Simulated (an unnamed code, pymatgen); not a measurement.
# From a powder pattern to the unit cell

Radiation: Mo Kα1 X-rays, λ = 0.7093 Å. One phase. It contains Mo and Ga.

The pattern is calculated, not measured: kinematic powder X-ray diffraction, neutral independent atoms without anomalous dispersion, Lorentz-polarisation factor of an unpolarised beam without monochromator (pymatgen; no thermal factor). Listed are lines of intensity 1 or more between 1° and 40°.

| 2θ (°) | I |
| --- | --- |
| 11.732 | 1.9 |
| 17.945 | 100.0 |
| 19.074 | 21.1 |
| 21.540 | 30.0 |
| 28.925 | 24.6 |
| 30.647 | 10.2 |
| 32.696 | 16.6 |
| 35.740 | 24.5 |
| 36.349 | 11.5 |
| 38.704 | 2.3 |

Q: What are the crystal system, the lattice parameters and the possible space groups?

The lines index on tetragonal axes, where 1/d² = (h² + k²)/a² + l²/c². Least squares over the listed lines gives 1/a² = 0.069408 and 1/c² = 0.013641 Å⁻².

```
2θ (°)  1/d² obs  hkl  1/d² calc
11.732   0.08305  101    0.08305
17.945   0.19339  112    0.19338
19.074   0.21825  004    0.21826
21.540   0.27763  200    0.27763
28.925   0.49590  204    0.49589
30.647   0.55525  220    0.55526
32.696   0.62989  116    0.62989
35.740   0.74864  312    0.74864
36.349   0.77351  224    0.77352
38.704   0.87303  008    0.87303
```

Cell: a = 3.7957 Å, c = 8.5620 Å; volume 123.4 Å³.

All indices obey h+k+l=2n, so the lattice is body-centred (I). The space group sets no further condition on zones or rows. Absences alone leave I4, I-4, I4/m, I422, I4mm, I-4m2, I-42m and I4/mmm; intensities must choose among them. The listed lines don't settle it: they also obey conditions that the true group lacks (for one, hk0: k=2n; hhl: 2h+l=4n), since the lines that break them are weak, overlapped or out of range. Groups such as I4_1/amd, I4_1md, I-42d, I4_1/a, I4_1 and I4_122, each with conditions of its own, can't be excluded from this list.

The lines alone don't give the cell's content. In the model, 2 formula units of Ga3Mo fill the cell, 15.4 Å³ a site, density 8.21 g/cm³.

Structure used (Ga3Mo, I4/mmm (no. 139)):

| site | atom | x | y | z |
| --- | --- | --- | --- | --- |
| 2a | Mo | 0 | 0 | 0 |
| 4d | Ga | 1/2 | 0 | 1/4 |
| 2b | Ga | 1/2 | 1/2 | 0 |

A made-up structure: cell and coordinates come from a PBE relaxation of a made-up starting structure.

Wall times of the underlying runs (Ga3Mo), all on 4 threads of Arm Neoverse V2, shared host:

| program | run | level | atoms | k-mesh | cutoff | wall time |
| --- | --- | --- | --- | --- | --- | --- |
| pymatgen | X-ray powder pattern | – | – | – | – | 1.1 s |
| unnamed code | cell relaxation | PBE | 4 | 10×10×10 | 420 eV | 15 s |

[Logs are printed without paths, hosts, clocks, repeated set-up lines and the standing remarks that a program may print on its own settings, such as how far it seeks lower states.]

[A formula made up here can match a known compound.]
